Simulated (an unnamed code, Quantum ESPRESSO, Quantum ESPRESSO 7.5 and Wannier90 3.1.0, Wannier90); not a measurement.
# Ballistic channels from Wannier functions: straight chain of alternating Li and H, spacing 1.63 Å

Aim: a Wannier model and the conductance steps that follow from it, for this wire: straight chain of alternating Li and H, spacing 1.63 Å.

Calculated with Quantum ESPRESSO 7.5 and Wannier90 3.1.0; plane-wave DFT, PBEsol, GBRV ultrasoft pseudopotentials (cross-check by the unnamed code with PAW datasets).

### Step 1. Starting point

The cell holds 2 atoms: 1 Li and 1 H. Its edges and angles: a = 8.000 Å, b = 8.000 Å, c = 3.250 Å, α = 90.0°, β = 90.0°, γ = 90.0°. Vacuum lies along a and b. The structure's axis is c.

### Step 2. Self-consistent run

File scf.in:

```
&control
  prefix = 'scf'
  outdir = './out'
  pseudo_dir = './pseudo'
  calculation = 'scf'
  tprnfor = .true.
/
&system
  ibrav = 0
  nat = 2
  ntyp = 2
  ecutwfc = 34
  ecutrho = 170
  occupations = 'smearing'
  smearing = 'mv'
  degauss = 0.005
/
&electrons
  conv_thr = 1e-07
  mixing_beta = 0.4
  electron_maxstep = 120
  mixing_mode = 'local-TF'
/
ATOMIC_SPECIES
  Li  6.9400  li_pbesol_v1.4.uspp.F.UPF
  H   1.0080  h_pbesol_v1.4.uspp.F.UPF
CELL_PARAMETERS angstrom
  8.00000000000000 0.00000000000000 0.00000000000000
  0.00000000000000 8.00000000000000 0.00000000000000
  0.00000000000000 0.00000000000000 3.25040000000000
ATOMIC_POSITIONS crystal
  Li  0.000000000000 0.000000000000 0.000000000000
  H   0.000000000000 0.000000000000 0.500000000000
K_POINTS automatic
  1 1 24 0 0 0
```

On the command line:

```bash
OMP_NUM_THREADS=1 mpirun -n 2 pw.x -nk 2 -in scf.in > scf.out
```

Output:

```text
Program PWSCF v.7.5 starts
[citation notice left out]

     Parallel version (MPI & OpenMP), running on       2 processor cores
     Number of MPI processes:                 2
     Threads/MPI process:                     1

     MPI processes distributed on     1 nodes
[...]
Current dimensions of program PWSCF are:
     Max number of different atomic species (ntypx) = 10
     Max number of k-points (npk) =  40000
     Max angular momentum in pseudopotentials (lmaxx) =  4
     Message from routine setup:
     using ibrav=0 with symmetry is DISCOURAGED, use correct ibrav instead

     K-points division:     npool     =       2
     Subspace diagonalization in iterative solution of the eigenvalue problem:
     a serial algorithm will be used

     G-vector sticks info
     --------------------
     sticks:   dense  smooth     PW     G-vecs:    dense   smooth      PW
     Sum        3093    2469    733                52621    37675    6057

     Using Slab Decomposition

     bravais-lattice index     =            0
     lattice parameter (alat)  =      15.1178  a.u.
     unit-cell volume          =    1403.8263 (a.u.)^3
     number of atoms/cell      =            2
     number of atomic types    =            2
     number of electrons       =         4.00
     number of Kohn-Sham states=            6
     kinetic-energy cutoff     =      34.0000  Ry
     charge density cutoff     =     170.0000  Ry
     scf convergence threshold =      1.0E-07
     mixing beta               =       0.4000
     number of iterations used =            8  local-TF  mixing
     Exchange-correlation= SLA  PW   PSX  PSC
                           (   1   4  10   8   0   0   0)

     celldm(1)=  15.117809  celldm(2)=   0.000000  celldm(3)=   0.000000
     celldm(4)=   0.000000  celldm(5)=   0.000000  celldm(6)=   0.000000

     crystal axes: (cart. coord. in units of alat)
               a(1) = (   1.000000   0.000000   0.000000 )
               a(2) = (   0.000000   1.000000   0.000000 )
               a(3) = (   0.000000   0.000000   0.406300 )

     reciprocal axes: (cart. coord. in units 2 pi/alat)
               b(1) = (  1.000000  0.000000  0.000000 )
               b(2) = (  0.000000  1.000000  0.000000 )
               b(3) = (  0.000000  0.000000  2.461236 )

     PseudoPot. # 1 for Li read from file:
     ./pseudo/li_pbesol_v1.4.uspp.F.UPF
     Pseudo is Ultrasoft, Zval =  3.0
     Generated by new atomic code, or converted to UPF format
     Using radial grid of  751 points,  5 beta functions with:
                l(1) =   0
                l(2) =   0
                l(3) =   0
                l(4) =   1
                l(5) =   1
     Q(r) pseudized with 10 coefficients,  rinner =    1.150   1.150   1.150

     PseudoPot. # 2 for H  read from file:
     ./pseudo/h_pbesol_v1.4.uspp.F.UPF
     Pseudo is Ultrasoft, Zval =  1.0
     Generated by new atomic code, or converted to UPF format
     Using radial grid of  615 points,  2 beta functions with:
                l(1) =   0
                l(2) =   0
     Q(r) pseudized with  8 coefficients,  rinner =    0.700

     atomic species   valence    mass     pseudopotential
     Li                3.00     6.94000     Li( 1.00)
     H                 1.00     1.00800     H ( 1.00)

     16 Sym. Ops., with inversion, found

   Cartesian axes

     site n.     atom                  positions (alat units)
         1        Li     tau(   1) = (   0.0000000   0.0000000   0.0000000  )
         2        H      tau(   2) = (   0.0000000   0.0000000   0.2031500  )

     number of k points=    13  Marzari-Vanderbilt smearing, width (Ry)=  0.0050
                       cart. coord. in units 2pi/alat
        k(    1) = (   0.0000000   0.0000000   0.0000000), wk =   0.0833333
        k(    2) = (   0.0000000   0.0000000   0.1025515), wk =   0.1666667
        k(    3) = (   0.0000000   0.0000000   0.2051030), wk =   0.1666667
        k(    4) = (   0.0000000   0.0000000   0.3076544), wk =   0.1666667
        k(    5) = (   0.0000000   0.0000000   0.4102059), wk =   0.1666667
        k(    6) = (   0.0000000   0.0000000   0.5127574), wk =   0.1666667
        k(    7) = (   0.0000000   0.0000000   0.6153089), wk =   0.1666667
        k(    8) = (   0.0000000   0.0000000   0.7178604), wk =   0.1666667
        k(    9) = (   0.0000000   0.0000000   0.8204118), wk =   0.1666667
        k(   10) = (   0.0000000   0.0000000   0.9229633), wk =   0.1666667
[...]
k(   13) = (   0.0000000   0.0000000  -1.2306178), wk =   0.0833333

     Dense  grid:    52621 G-vectors     FFT dimensions: (  64,  64,  25)

     Smooth grid:    37675 G-vectors     FFT dimensions: (  60,  60,  24)

     Estimated max dynamical RAM per process >      57.87 MB

     Estimated total dynamical RAM >     102.89 MB

     Initial potential from superposition of free atoms

     starting charge       3.5492, renormalised to       4.0000

     negative rho (up, down):  5.458E-06 0.000E+00
     Starting wfcs are    6 randomized atomic wfcs

     total cpu time spent up to now is        0.4 secs

     per-process dynamical memory:    30.1 Mb

     Self-consistent Calculation

     iteration #  1     ecut=    34.00 Ry     beta= 0.40
     Davidson diagonalization with overlap
     ethr =  1.00E-02,  avg # of iterations =  6.5

     total cpu time spent up to now is        1.1 secs

     total energy              =     -15.56172515 Ry
     estimated scf accuracy    <       0.21825608 Ry

     iteration #  2     ecut=    34.00 Ry     beta= 0.40
[...]
total energy              =     -15.49431186 Ry
     estimated scf accuracy    <       0.11027327 Ry

     iteration #  3     ecut=    34.00 Ry     beta= 0.40
[...]
total energy              =     -15.51071231 Ry
     estimated scf accuracy    <       0.00525375 Ry

     iteration #  4     ecut=    34.00 Ry     beta= 0.40
[...]
total energy              =     -15.51100364 Ry
     estimated scf accuracy    <       0.00132349 Ry

     iteration #  5     ecut=    34.00 Ry     beta= 0.40
[...]
total energy              =     -15.51120307 Ry
     estimated scf accuracy    <       0.00005152 Ry

     iteration #  6     ecut=    34.00 Ry     beta= 0.40
[...]
c_bands:  1 eigenvalues not converged
[...]
total energy              =     -15.51123102 Ry
     estimated scf accuracy    <       0.00009753 Ry

     iteration #  7     ecut=    34.00 Ry     beta= 0.40
[...]
negative rho (up, down):  1.480E-08 0.000E+00

[...]
total energy              =     -15.51124164 Ry
     estimated scf accuracy    <       0.00000485 Ry

     iteration #  8     ecut=    34.00 Ry     beta= 0.40
[...]
negative rho (up, down):  2.042E-07 0.000E+00

[...]
total energy              =     -15.51124210 Ry
     estimated scf accuracy    <       0.00000119 Ry

     iteration #  9     ecut=    34.00 Ry     beta= 0.40
[...]
negative rho (up, down):  8.498E-08 0.000E+00

[...]
End of self-consistent calculation

          k = 0.0000 0.0000 0.0000 (  4663 PWs)   bands (ev):

   -48.2881  -5.3805  -0.1547  -0.0338  -0.0338   1.5084

          k = 0.0000 0.0000 0.1026 (  4679 PWs)   bands (ev):

   -48.2880  -5.3795  -0.1366  -0.0093  -0.0092   1.5331

          k = 0.0000 0.0000 0.2051 (  4699 PWs)   bands (ev):

   -48.2878  -5.3769  -0.0824   0.0644   0.0644   1.6073

          k = 0.0000 0.0000 0.3077 (  4699 PWs)   bands (ev):

   -48.2873  -5.3731   0.0074   0.1871   0.1872   1.7308

          k = 0.0000 0.0000 0.4102 (  4691 PWs)   bands (ev):

   -48.2868  -5.3687   0.1322   0.3588   0.3588   1.9038

          k = 0.0000 0.0000 0.5128 (  4691 PWs)   bands (ev):

   -48.2861  -5.3645   0.2906   0.5794   0.5794   2.1263

[...]
the Fermi energy is    -2.6787 ev

!    total energy              =     -15.51124214 Ry
     estimated scf accuracy    <       0.00000008 Ry
     smearing contrib. (-TS)   =       0.00000000 Ry
     internal energy E=F+TS    =     -15.51124214 Ry

     The total energy is F=E-TS. E is the sum of the following terms:
     one-electron contribution =     -20.27596473 Ry
     hartree contribution      =       8.77074840 Ry
     xc contribution           =      -3.97507765 Ry
     ewald contribution        =      -0.03094817 Ry

     convergence has been achieved in   9 iterations

     Forces acting on atoms (cartesian axes, Ry/au):

     atom    1 type  1   force =     0.00000000    0.00000000    0.00000000
     atom    2 type  2   force =     0.00000000    0.00000000    0.00000000

     Total force =     0.000000     Total SCF correction =     0.000000

[...]
=------------------------------------------------------------------------------=
   JOB DONE.
=------------------------------------------------------------------------------=
```

Run time: 6 s. Hardware: 2 MPI ranks of Arm Neoverse V1, shared host; peak memory 0.18 GiB.

Read from the output:

| Quantity | Value |
| --- | --- |
| free energy | -211.0412 eV |
| Fermi energy | -2.679 eV |

The program's own clock; routines nest. Time by routine:

| routine | wall time (s) | calls |
| --- | --- | --- |
| PWSCF | 5.15 | 1 |
| electrons | 4.7 | 1 |
| c_bands | 2.29 | 9 |
| cegterg | 2.12 | 63 |
| h_psi | 1.85 | 354 |
| fftw | 1.79 | 2728 |
| vloc_psi | 1.73 | 354 |
| mix_rho | 1.5 | 9 |
| ffts | 0.82 | 823 |
| sum_band | 0.5 | 9 |
| init_run | 0.31 | 1 |
| v_of_rho | 0.31 | 10 |
| newd | 0.14 | 10 |
| fft | 0.13 | 130 |

The run needed 9 iterations to bring the estimated error under 1e-07 Ry.

### Step 3. Full uniform mesh without symmetry

Wannier90 needs the states on a whole uniform mesh, listed point by point, without symmetry.

File nscf.in:

```
&control
  prefix = 'nscf'
  outdir = './out'
  pseudo_dir = './pseudo'
  calculation = 'nscf'
/
&system
  ibrav = 0
  nat = 2
  ntyp = 2
  ecutwfc = 34
  ecutrho = 170
  occupations = 'smearing'
  smearing = 'mv'
  degauss = 0.005
  nosym = .true.
  noinv = .true.
  nbnd = 10
/
&electrons
  conv_thr = 1e-09
  mixing_beta = 0.4
  electron_maxstep = 120
  mixing_mode = 'local-TF'
  diago_full_acc = .true.
/
ATOMIC_SPECIES
  Li  6.9400  li_pbesol_v1.4.uspp.F.UPF
  H   1.0080  h_pbesol_v1.4.uspp.F.UPF
CELL_PARAMETERS angstrom
  8.00000000000000 0.00000000000000 0.00000000000000
  0.00000000000000 8.00000000000000 0.00000000000000
  0.00000000000000 0.00000000000000 3.25040000000000
ATOMIC_POSITIONS crystal
  Li  0.000000000000 0.000000000000 0.000000000000
  H   0.000000000000 0.000000000000 0.500000000000
K_POINTS crystal
12
  0.0000000000 0.0000000000 0.0000000000 0.0833333333
  0.0000000000 0.0000000000 0.0833333333 0.0833333333
  0.0000000000 0.0000000000 0.1666666667 0.0833333333
  0.0000000000 0.0000000000 0.2500000000 0.0833333333
  0.0000000000 0.0000000000 0.3333333333 0.0833333333
  0.0000000000 0.0000000000 0.4166666667 0.0833333333
  0.0000000000 0.0000000000 0.5000000000 0.0833333333
  0.0000000000 0.0000000000 0.5833333333 0.0833333333
  0.0000000000 0.0000000000 0.6666666667 0.0833333333
  0.0000000000 0.0000000000 0.7500000000 0.0833333333
  0.0000000000 0.0000000000 0.8333333333 0.0833333333
  0.0000000000 0.0000000000 0.9166666667 0.0833333333
```

On the command line:

```bash
cp -r out/scf.save out/nscf.save
cp out/scf.xml out/nscf.xml
OMP_NUM_THREADS=1 mpirun -n 2 pw.x -nk 1 -in nscf.in > nscf.out
```

Output:

```text
[banner, memory and clock lines left out]
Program PWSCF v.7.5 starts
[citation notice left out]

[...]
bravais-lattice index     =            0
     lattice parameter (alat)  =      15.1178  a.u.
     unit-cell volume          =    1403.8263 (a.u.)^3
     number of atoms/cell      =            2
     number of atomic types    =            2
     number of electrons       =         4.00
     number of Kohn-Sham states=           10
     kinetic-energy cutoff     =      34.0000  Ry
     charge density cutoff     =     170.0000  Ry
     Exchange-correlation= SLA  PW   PSX  PSC
                           (   1   4  10   8   0   0   0)

[...]
PseudoPot. # 1 for Li read from file:
     ./pseudo/li_pbesol_v1.4.uspp.F.UPF
     Pseudo is Ultrasoft, Zval =  3.0
     Generated by new atomic code, or converted to UPF format
     Using radial grid of  751 points,  5 beta functions with:
                l(1) =   0
                l(2) =   0
                l(3) =   0
                l(4) =   1
                l(5) =   1
     Q(r) pseudized with 10 coefficients,  rinner =    1.150   1.150   1.150

     PseudoPot. # 2 for H  read from file:
     ./pseudo/h_pbesol_v1.4.uspp.F.UPF
     Pseudo is Ultrasoft, Zval =  1.0
     Generated by new atomic code, or converted to UPF format
     Using radial grid of  615 points,  2 beta functions with:
                l(1) =   0
                l(2) =   0
     Q(r) pseudized with  8 coefficients,  rinner =    0.700

     atomic species   valence    mass     pseudopotential
     Li                3.00     6.94000     Li( 1.00)
     H                 1.00     1.00800     H ( 1.00)

     No symmetry found

[...]
number of k points=    12  Marzari-Vanderbilt smearing, width (Ry)=  0.0050
[...]
Dense  grid:    52621 G-vectors     FFT dimensions: (  64,  64,  25)

     Smooth grid:    37675 G-vectors     FFT dimensions: (  60,  60,  24)

     The potential is recalculated from file :
     ./out/nscf.save/charge-density

     negative rho (up, down):  8.498E-08 0.000E+00
     Starting wfcs are    6 randomized atomic wfcs +    4 random wfcs

     Band Structure Calculation
     Davidson diagonalization with overlap

     ethr =  2.50E-11,  avg # of iterations = 72.2

     End of band structure calculation

          k = 0.0000 0.0000 0.0000 (  4663 PWs)   bands (ev):

   -48.2812  -5.3780  -0.1556  -0.0321  -0.0321   1.5094   2.9551   3.2186
     3.2186   3.3848

          k = 0.0000 0.0000 0.2051 (  4699 PWs)   bands (ev):

   -48.2809  -5.3745  -0.0833   0.0661   0.0661   1.6083   2.9882   3.3169
     3.3169   3.4837

[...]
the Fermi energy is    -1.1028 ev
     (compare with:    -2.6787 eV, computed in scf)

[...]
```

It took 7.2 s on 2 MPI ranks; peak memory 0.1 GiB; 14 s of CPU time.

Numbers from this step:

```
Fermi energy : -1.103 eV
```

The program's own clock; routines nest. Time by routine:

| routine | wall time (s) | calls |
| --- | --- | --- |
| PWSCF | 6.59 | 1 |
| electrons | 6.29 | 1 |
| c_bands | 6.29 | 1 |
| cegterg | 6.15 | 49 |
| h_psi | 4.97 | 927 |
| vloc_psi | 4.71 | 927 |
| fftw | 4.32 | 10964 |
| init_run | 0.17 | 1 |
| cdiaghg | 0.14 | 878 |
| h_psi:calbec | 0.13 | 927 |
| calbec | 0.13 | 927 |
| hinit0 | 0.1 | 1 |
| add_vuspsi | 0.1 | 927 |
| s_psi | 0.09 | 927 |

[end of part 1 of 5]

[Logs are printed without paths, hosts, clocks, repeated set-up lines and the standing remarks that a program may print on its own settings, such as how far it seeks lower states.]

[Hosts, paths, dates, database ids (printed as entryN), source tags and the programs' standing remarks are cut or masked in the printed files.]

[Maps of the electrostatic potential energy from the unnamed code leave out the sawtooth potential of an applied field or a dipole correction, so their vacuum need not be flat; planar profiles and work functions include it.]
